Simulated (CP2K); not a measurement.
# Near-edge X-ray absorption of 3-fluoropyridine by TDDFT

Wanted: line positions and strengths at the C K edge of 3-fluoropyridine.

Method: linear-response TDDFT with core-valence separation, all-electron GAPW, in CP2K 2026.2.

## 1. Starting point

Bond lengths: F1–C2 1.339 Å, C2–C3 1.387 Å, C3–C4 1.393 Å, C4–C5 1.389 Å, C5–N6 1.353 Å, C2–C7 1.384 Å, N6–C7 1.355 Å, C3–H8 1.085 Å, C4–H9 1.084 Å, C5–H10 1.087 Å, C7–H11 1.085 Å. Angles: F1–C2–C3 120.3°, F1–C2–C7 120.7°, C3–C2–C7 119.0°, C2–C3–C4 118.9°, C2–C3–H8 120.0°, C4–C3–H8 121.1°, C3–C4–C5 118.3°, C3–C4–H9 121.0°, C5–C4–H9 120.6°, C4–C5–N6 123.9°, C4–C5–H10 121.0°, N6–C5–H10 115.2°, C5–N6–C7 116.4°, C2–C7–N6 123.5°.

## 2. Geometry

The start structure is a rough guess, built from the bonding pattern.

run.inp

```
&GLOBAL
  PROJECT mol
  RUN_TYPE GEO_OPT
  PRINT_LEVEL LOW
  PREFERRED_DIAG_LIBRARY SCALAPACK
&END GLOBAL
&MOTION
  &GEO_OPT
    OPTIMIZER BFGS
    MAX_ITER 60
    MAX_FORCE 6.0E-4
    MAX_DR 6.0E-3
    RMS_DR 3.0E-3
  &END GEO_OPT
&END MOTION
&FORCE_EVAL
  &DFT
    BASIS_SET_FILE_NAME BASIS_MOLOPT_UZH
    POTENTIAL_FILE_NAME POTENTIAL_UZH
    CHARGE 0
    &MGRID
      CUTOFF 320
      REL_CUTOFF 40
    &END MGRID
    &SCF
      EPS_SCF 1.0E-6
      MAX_SCF 60
    &END SCF
    &XC
      &XC_FUNCTIONAL PBE
      &END XC_FUNCTIONAL
    &END XC
  &END DFT
  &SUBSYS
    &CELL
      ABC 13 13 13
      PERIODIC XYZ
    &END CELL
    &TOPOLOGY
      &CENTER_COORDINATES
      &END CENTER_COORDINATES
    &END TOPOLOGY
    &COORD
      F     2.582400    0.259200    0.026300
      C     1.261300    0.043600    0.010500
      C     0.377500    1.112100    0.034700
      C    -0.990800    0.853800    0.017300
      C    -1.411500   -0.469000   -0.023800
      N    -0.569300   -1.527600   -0.048000
      C     0.755500   -1.243800   -0.030200
      H     0.755300    2.128200    0.066700
      H    -1.712900    1.662600    0.035200
      H    -2.469000   -0.719400   -0.038700
      H     1.421500   -2.099700   -0.049900
    &END COORD
    &KIND F
      BASIS_SET TZV2P-MOLOPT-PBE-GTH-q7
      POTENTIAL GTH-PBE-q7
    &END KIND
    &KIND C
      BASIS_SET TZV2P-MOLOPT-PBE-GTH-q4
      POTENTIAL GTH-PBE-q4
    &END KIND
    &KIND N
      BASIS_SET TZV2P-MOLOPT-PBE-GTH-q5
      POTENTIAL GTH-PBE-q5
    &END KIND
    &KIND H
      BASIS_SET TZV2P-MOLOPT-PBE-GTH-q1
      POTENTIAL GTH-PBE-q1
    &END KIND
  &END SUBSYS
&END FORCE_EVAL
```

Started as:

```
$ OMP_NUM_THREADS=2 cp2k.psmp -i run.inp -o run.out
```

Numbers of over 12 decimals in the logs are rounded to 6 here.

The program printed:

```text
 [... set-up and first SCF ...]
    18 DIIS/Diag.  0.62E-06    1.4     0.00000091       -64.9826491334 -1.41E-12
  *** SCF run converged in    18 steps ***
  Electronic density on regular grids:        -35.9999993939        0.0000006061
  Core density on regular grids:               35.9999999978       -0.0000000022
  Total charge density on r-space grids:        0.0000006039
  Total charge density g-space grids:           0.0000006039
  Overlap energy of the core charge distribution:               2.63063e-06
[...]
Total charge density on r-space grids:        0.0000022133
  Total charge density g-space grids:           0.0000022133
  Overlap energy of the core charge distribution:               2.30413e-06
  Self energy of the core charge distribution:               -161.484587
  Core Hamiltonian energy:                                     48.121435
  Hartree energy:                                              65.641008
  Exchange-correlation energy:                                -17.262367
  Total energy:                                               -64.984509
 ENERGY| Total FORCE_EVAL ( QS ) energy [hartree]            -64.984509
```

Wall time 4.2 min (2 threads of Arm Neoverse V1, shared host); peak memory 1.2 GiB.

The optimisation converged. Bond lengths (Å): F1–C2 1.367, C2–C3 1.389, C2–C7 1.395, C3–C4 1.397, C4–C5 1.398, C5–N6 1.345, N6–C7 1.344, C–H 1.089 to 1.092.

## 3. C K edge, PBEh(45%), aug-cc-pVDZ

One atom of each bonding pattern is excited: C2 (bonded to 2 C and F), C3 (bonded to 2 C and H), C4 (bonded to 2 C and H), C5 (bonded to C, N and H) and C7 (bonded to C, N and H).

run.inp

```
&GLOBAL
  PROJECT mol
  RUN_TYPE ENERGY
  PRINT_LEVEL LOW
  PREFERRED_DIAG_LIBRARY SCALAPACK
&END GLOBAL
&FORCE_EVAL
  &DFT
    BASIS_SET_FILE_NAME EMSL_BASIS_SETS
    POTENTIAL_FILE_NAME POTENTIAL
    AUTO_BASIS RI_XAS MEDIUM
    CHARGE 0
    &MGRID
      CUTOFF 300
      REL_CUTOFF 50
      NGRIDS 5
    &END MGRID
    &QS
      METHOD GAPW
    &END QS
    &POISSON
      PERIODIC NONE
      PSOLVER WAVELET
    &END POISSON
    &SCF
      SCF_GUESS ATOMIC
      EPS_SCF 1.0E-07
      MAX_SCF 60
    &END SCF
    &XC
      &XC_FUNCTIONAL
        &HYB_GGA_XC_PBEH
          _BETA 0.45
        &END HYB_GGA_XC_PBEH
      &END XC_FUNCTIONAL
      &HF
        FRACTION 0.45
        &MEMORY
          MAX_MEMORY 4800
        &END MEMORY
      &END HF
    &END XC
    &XAS_TDP
      &DONOR_STATES
        DEFINE_EXCITED BY_INDEX
        ATOM_LIST 2 3 4 5 7
        STATE_TYPES 1s 1s 1s 1s 1s
        N_SEARCH 7
        LOCALIZE
      &END DONOR_STATES
      TAMM_DANCOFF T
      N_EXCITED 30
      GRID C 150 200
      &KERNEL
        RI_REGION 3
        &XC_FUNCTIONAL
          &HYB_GGA_XC_PBEH
            _BETA 0.45
          &END HYB_GGA_XC_PBEH
        &END XC_FUNCTIONAL
        &EXACT_EXCHANGE
          FRACTION 0.45
        &END EXACT_EXCHANGE
      &END KERNEL
    &END XAS_TDP
    &LOCALIZE
    &END LOCALIZE
  &END DFT
  &SUBSYS
    &CELL
      ABC 14 14 14
      PERIODIC NONE
    &END CELL
    &TOPOLOGY
      &CENTER_COORDINATES
      &END CENTER_COORDINATES
    &END TOPOLOGY
    &COORD
      F     2.587898    0.271562    0.021175
      C     1.238480    0.056083    0.006870
      C     0.366958    1.137463    0.039668
      C    -0.998890    0.845014    0.025906
      C    -1.406153   -0.491554   -0.025957
      N    -0.553553   -1.531344   -0.061398
      C     0.761443   -1.253571   -0.040865
      H     0.747628    2.157207    0.075082
      H    -1.737747    1.645324    0.055994
      H    -2.468101   -0.744932   -0.037260
      H     1.462037   -2.091251   -0.059216
    &END COORD
    &KIND F
      BASIS_SET aug-cc-pVDZ
      POTENTIAL ALL
    &END KIND
    &KIND C
      BASIS_SET aug-cc-pVDZ
      POTENTIAL ALL
    &END KIND
    &KIND N
      BASIS_SET aug-cc-pVDZ
      POTENTIAL ALL
    &END KIND
    &KIND H
      BASIS_SET aug-cc-pVDZ
      POTENTIAL ALL
    &END KIND
  &END SUBSYS
&END FORCE_EVAL
```

The program printed:

```text
[banner, memory and clock lines left out]
 [... set-up lines ...]
 [... banner ...]
 TOTAL NUMBERS AND MAXIMUM NUMBERS
  Total number of            - Atomic kinds:                                   4
                             - Atoms:                                         11
                             - Shell sets:                                    76
                             - Shells:                                        83
                             - Primitive Cartesian functions:                147
                             - Cartesian basis functions:                    211
                             - Spherical basis functions:                    197
  Maximum angular momentum of the orbital basis functions:                     2
 SCF PARAMETERS         Density guess:                                    ATOMIC
                        max_scf:                                              60
                        max_scf_history:                                       0
                        max_diis:                                              4
                        eps_scf:                                        1.00E-07
                        eps_scf_history:                                0.00E+00
                        eps_diis:                                       1.00E-01
                        eps_eigval:                                     1.00E-05
                        level_shift [a.u.]:                             0.000000
                        Mixing method:                           DIRECT_P_MIXING
                        No outer SCF
 Extrapolation method: initial_guess
 Number of electrons:                                                         50
 Number of occupied orbitals:                                                 25
 Number of molecular orbitals:                                                25
 Number of orbital functions:                                                197
 Number of independent orbital functions:                                    197
 SCF WAVEFUNCTION OPTIMIZATION
  Step     Update method      Time    Convergence         Total energy    Change
     1 P_Mix/Diag. 0.40E+00   19.8     1.32902866      -349.2232710328 -3.49E+02
     2 P_Mix/Diag. 0.40E+00    3.9     0.79579213      -348.1763305688  1.05E+00
     3 P_Mix/Diag. 0.40E+00    4.2     0.48457308      -347.6954030359  4.81E-01
     4 P_Mix/Diag. 0.40E+00    4.0     0.29403968      -347.4624390485  2.33E-01
     5 P_Mix/Diag. 0.40E+00    4.0     0.17823980      -347.3433360708  1.19E-01
     6 P_Mix/Diag. 0.40E+00    4.0     0.11677848      -347.2795562267  6.38E-02
     7 P_Mix/Diag. 0.40E+00    3.9     0.07788715      -347.2441509046  3.54E-02
     8 DIIS/Diag.  0.17E-02    3.9     0.06921058      -347.2239794611  2.02E-02
     9 DIIS/Diag.  0.16E-03    3.9     0.00021434      -347.1953546363  2.86E-02
    10 DIIS/Diag.  0.10E-03    4.0     0.00029311      -347.1953547198 -8.35E-08
    11 DIIS/Diag.  0.92E-04    4.1     0.00014727      -347.1953547475 -2.77E-08
    12 DIIS/Diag.  0.88E-05    4.0     0.00003829      -347.1953547572 -9.71E-09
    13 DIIS/Diag.  0.61E-05    4.0     0.00000329      -347.1953547574 -2.00E-10
    14 DIIS/Diag.  0.38E-05    4.0     0.00000168      -347.1953547574 -1.75E-11
    15 DIIS/Diag.  0.54E-06    4.0     0.00000080      -347.1953547574 -1.20E-11
    16 DIIS/Diag.  0.51E-06    3.9     0.00000019      -347.1953547574 -2.27E-13
    17 DIIS/Diag.  0.30E-06    4.0     0.00000008      -347.1953547574 -5.68E-14
  *** SCF run converged in    17 steps ***
  Electronic density on regular grids:        -35.7472019812       14.2527980188
  Core density on regular grids:               50.0000000000       -0.0000000000
  Hard and soft densities (Lebedev):         -248.3484570073     -234.0956596923
  Total Rho_soft + Rho1_hard - Rho1_soft      -49.9999992962
  Total charge density (r-space):               0.0000007038
  Total Rho_soft + Rho0_soft (g-space):         0.0000005540
  Overlap energy of the core charge distribution:               9.15203e-06
  Self energy of the core charge distribution:               -303.568595
  Core Hamiltonian energy:                                    -47.084882
  Hartree energy:                                              98.205967
  Exchange-correlation energy:                                 -9.782550
  Hartree-Fock Exchange energy:                               -19.774989
  GAPW| Exc from hard and soft atomic rho1:                   -16.015497
  GAPW| local Eh = 1 center integrals:                        -49.174817
  Total energy:                                              -347.195355
  !===========================================================================!
  !                              XAS TDP                                      !
  !    Starting TDDFPT driven X-rays absorption spectroscopy calculations     !
  !===========================================================================!
  # Create and initialize the XAS_TDP environment
 LOCALIZE| The spread relative to a set of orbitals is computed
 LOCALIZE| Orbitals to be localized: Those with index between          1 and        7
 LOCALIZE| Spread defined by the Berry phase operator
 LOCALIZE| Optimal unitary transformation generated by Jacobi algorithm
[...]
[... set-up lines ...]
  XAS_TDP| Exact Exchange Kernel: Yes
  EXACT_EXCHANGE| Scale: 0.450
  EXACT_EXCHANGE| Potential : Coulomb
  EXACT_EXCHANGE| EPS_SCREENING: 1.0E-08
  XAS_TDP| Overlap matrix occupation:  1.00
  # Localizing core orbitals for better identification
    Spread Functional     sum_in -w_i ln(|z_in|^2)    sum_in w_i(1-|z_in|^2)
                          sum_in w_i(1-|z_in|^2)/n
    Initial Spread (Berry) :                 0.6349393562        0.6343575692
                                             0.0906225099
    Localization by iterative Jacobi rotation
    Localization  for spin   1 converged in      2 iterations
    Spread Functional     sum_in -w_i ln(|z_in|^2)    sum_in w_i(1-|z_in|^2)
                          sum_in w_i(1-|z_in|^2)/n
    Total Spread (Berry) :                   0.6048758017        0.6043569812
                                             0.0863367116
  # Diagonalize localized MOs wrt the KS matrix in the subspace of each excited
    atom for better donor state identification.
  # Assign the relevant subset of the    7  lowest energy MOs to excited atoms
                    Associated    Associated        Distance to   MO spread (Ang^2)
  Spin  MO index    atom index     atom kind    MO center (Ang)   -w_i ln(|z_ij|^2)
     1         3             2             C          1.411E-04           2.756E-02
     1         4             7             C          5.676E-05           2.757E-02
     1         5             5             C          6.283E-05           2.757E-02
     1         6             3             C          2.272E-05           2.757E-02
     1         7             4             C          1.454E-05           2.757E-02
  # Integrating the xc kernel on the atomic grids ...
      Excited atom, natoms in RI_REGION:
                 2                    9
                 3                    9
                 4                    9
                 5                    8
                 7                    8
  # Computing the RI 3-center Coulomb integrals ...
  # Computing the RI 3-center Exchange integrals for batch    1(/   3) of 2 atoms of kind: C
  # Start of calculations for donor state of type 1s for atom   4 of kind C
    The following localized MO(s) have been associated with the donor state(s)
    based on the overlap with the components of a minimal STO basis:
                                             Spin   MO index     overlap(sum)
                                                1          7          0.98090
    The next best overlap for spin 1 is 0.00000 for MO with index    1
    Mulliken population analysis retricted to the associated MO(s) yields:
                                                  Spin  MO index     charge
                                                     1         7      0.980
    Calculations done:
    First singlet XAS excitation energy (eV):                281.426560
  # Start of calculations for donor state of type 1s for atom   5 of kind C
    The following localized MO(s) have been associated with the donor state(s)
    based on the overlap with the components of a minimal STO basis:
                                             Spin   MO index     overlap(sum)
                                                1          5          0.98546
    The next best overlap for spin 1 is 0.00000 for MO with index    1
    Mulliken population analysis retricted to the associated MO(s) yields:
                                                  Spin  MO index     charge
                                                     1         5      0.985
    Calculations done:
    First singlet XAS excitation energy (eV):                281.829784
  # Computing the RI 3-center Exchange integrals for batch    2(/   3) of 1 atoms of kind: C
  # Start of calculations for donor state of type 1s for atom   7 of kind C
    The following localized MO(s) have been associated with the donor state(s)
    based on the overlap with the components of a minimal STO basis:
                                             Spin   MO index     overlap(sum)
                                                1          4          0.98743
    The next best overlap for spin 1 is 0.00000 for MO with index    1
    Mulliken population analysis retricted to the associated MO(s) yields:
                                                  Spin  MO index     charge
                                                     1         4      0.987
    Calculations done:
    First singlet XAS excitation energy (eV):                281.782305
  # Computing the RI 3-center Exchange integrals for batch    3(/   3) of 2 atoms of kind: C
  # Start of calculations for donor state of type 1s for atom   2 of kind C
    The following localized MO(s) have been associated with the donor state(s)
    based on the overlap with the components of a minimal STO basis:
                                             Spin   MO index     overlap(sum)
                                                1          3          0.98681
    The next best overlap for spin 1 is 0.00000 for MO with index    1
    Mulliken population analysis retricted to the associated MO(s) yields:
                                                  Spin  MO index     charge
                                                     1         3      0.986
    Calculations done:
    First singlet XAS excitation energy (eV):                283.585882
  # Start of calculations for donor state of type 1s for atom   3 of kind C
    The following localized MO(s) have been associated with the donor state(s)
    based on the overlap with the components of a minimal STO basis:
                                             Spin   MO index     overlap(sum)
                                                1          6          0.98260
    The next best overlap for spin 1 is 0.00000 for MO with index    1
    Mulliken population analysis retricted to the associated MO(s) yields:
                                                  Spin  MO index     charge
                                                     1         6      0.981
    Calculations done:
    First singlet XAS excitation energy (eV):                281.334861
  !===========================================================================!
  !     End of TDDFPT driven X-rays absorption spectroscopy calculations      !
  !===========================================================================!
 ENERGY| Total FORCE_EVAL ( QS ) energy [hartree]           -347.195355
```

The job ended after 1.9 min (2 threads; peak memory 2.4 GiB).

197 basis functions. The leading line of an atom is its first one with 35 % of the strongest within 2.5 eV of its lowest line over the strength cut. The first lines with a strength over 0.0015, states within 0.01 eV together:

| atom | energy (eV) | states | strength, one atom |
| --- | --- | --- | --- |
| C2 (bonded to 2 C and F) | 283.59 | 1 | 0.0587 |
|  | 286.13 | 1 | 0.0472 |
|  | 288.57 | 1 | 0.0022 |
|  | 289.33 | 1 | 0.0050 |
|  | 289.58 | 1 | 0.0029 |
|  | 290.17 | 1 | 0.0047 |
|  | 290.29 | 1 | 0.0018 |
| C3 (bonded to 2 C and H) | 281.33 | 1 | 0.0521 |
|  | 284.89 | 1 | 0.0128 |
|  | 285.86 | 1 | 0.0018 |
|  | 286.10 | 1 | 0.0029 |
|  | 286.63 | 2 | 0.0033 |
|  | 287.57 | 1 | 0.0070 |
|  | 287.71 | 1 | 0.0049 |
| C4 (bonded to 2 C and H) | 281.43 | 1 | 0.0511 |
|  | 284.57 | 1 | 0.0122 |
|  | 285.83 | 1 | 0.0020 |
|  | 286.28 | 1 | 0.0050 |
|  | 286.88 | 1 | 0.0026 |
|  | 287.41 | 1 | 0.0069 |
|  | 287.60 | 1 | 0.0042 |
| C5 (bonded to C, N and H) | 281.83 | 1 | 0.0551 |
|  | 285.29 | 1 | 0.0112 |
|  | 286.31 | 1 | 0.0033 |
|  | 286.92 | 1 | 0.0021 |
|  | 287.06 | 1 | 0.0019 |
|  | 287.92 | 1 | 0.0058 |
|  | 288.08 | 1 | 0.0083 |
| C7 (bonded to C, N and H) | 281.78 | 1 | 0.0523 |
|  | 283.93 | 1 | 0.0020 |
|  | 285.65 | 1 | 0.0126 |
|  | 286.31 | 1 | 0.0054 |
|  | 287.11 | 1 | 0.0025 |
|  | 287.26 | 1 | 0.0020 |
|  | 288.19 | 2 | 0.0098 |

On this uncorrected scale the thresholds (GW2X ionisation energy less its shift, from the run below) lie at C2 288.9, C3 287.0, C4 286.8, C5 287.3 and C7 287.4 eV; lines above them are discretised continuum.

Broadened with Gaussians of full width 0.5 eV, alike atoms added (oscillator strength per eV; rows of zeros left out):

| E (eV) | sum | C2 | C3 | C4 |
| --- | --- | --- | --- | --- |
| 280.75 | 0.003 | 0.000 | 0.002 | 0.001 |
| 281.00 | 0.042 | 0.000 | 0.028 | 0.013 |
| 281.25 | 0.164 | 0.000 | 0.090 | 0.068 |
| 281.50 | 0.234 | 0.000 | 0.072 | 0.090 |
| 281.75 | 0.238 | 0.000 | 0.015 | 0.030 |
| 282.00 | 0.136 | 0.000 | 0.001 | 0.003 |
| 282.25 | 0.024 | 0.000 | 0.000 | 0.000 |
| 282.50 | 0.001 | 0.000 | 0.000 | 0.000 |
| 283.00 | 0.004 | 0.003 | 0.000 | 0.002 |
| 283.25 | 0.035 | 0.032 | 0.000 | 0.003 |
| 283.50 | 0.105 | 0.101 | 0.000 | 0.001 |
| 283.75 | 0.086 | 0.082 | 0.000 | 0.000 |
| 284.00 | 0.021 | 0.017 | 0.000 | 0.001 |
| 284.25 | 0.010 | 0.001 | 0.000 | 0.007 |
| 284.50 | 0.026 | 0.000 | 0.004 | 0.021 |
| 284.75 | 0.037 | 0.001 | 0.019 | 0.016 |
| 285.00 | 0.034 | 0.001 | 0.021 | 0.003 |
| 285.25 | 0.031 | 0.001 | 0.006 | 0.000 |
| 285.50 | 0.035 | 0.001 | 0.001 | 0.001 |
| 285.75 | 0.051 | 0.018 | 0.004 | 0.005 |
| 286.00 | 0.100 | 0.072 | 0.008 | 0.008 |
| 286.25 | 0.109 | 0.076 | 0.006 | 0.011 |
| 286.50 | 0.047 | 0.020 | 0.007 | 0.008 |
| 286.75 | 0.024 | 0.001 | 0.008 | 0.006 |
| 287.00 | 0.028 | 0.000 | 0.005 | 0.007 |
| 287.25 | 0.034 | 0.000 | 0.006 | 0.013 |
| 287.50 | 0.045 | 0.000 | 0.018 | 0.019 |
| 287.75 | 0.047 | 0.001 | 0.020 | 0.011 |
| 288.00 | 0.061 | 0.003 | 0.009 | 0.007 |
| 288.25 | 0.074 | 0.005 | 0.006 | 0.015 |
| 288.50 | 0.070 | 0.006 | 0.011 | 0.019 |
| 288.75 | 0.071 | 0.006 | 0.017 | 0.020 |
| 289.00 | 0.077 | 0.006 | 0.020 | 0.016 |
| 289.25 | 0.064 | 0.011 | 0.014 | 0.010 |
| 289.50 | 0.044 | 0.013 | 0.005 | 0.013 |
| 289.75 | 0.043 | 0.009 | 0.002 | 0.020 |
| 290.00 | 0.051 | 0.013 | 0.010 | 0.011 |
| 290.25 | 0.071 | 0.016 | 0.027 | 0.007 |
| 290.50 | 0.082 | 0.009 | 0.029 | 0.013 |
| 290.75 | 0.079 | 0.007 | 0.019 | 0.008 |
| 291.00 | 0.070 | 0.007 | 0.017 | 0.003 |
| 291.25 | 0.053 | 0.006 | 0.014 | 0.002 |

[end of part 1 of 3]

[Banner, clock and machine lines of the logs are left out without a mark of their own.]

[Logs are printed without paths, hosts, clocks, repeated set-up lines and the standing remarks that a program may print on its own settings, such as how far it seeks lower states.]

[Hosts, paths, dates, database ids (printed as entryN), source tags and the programs' standing remarks are cut or masked in the printed files.]
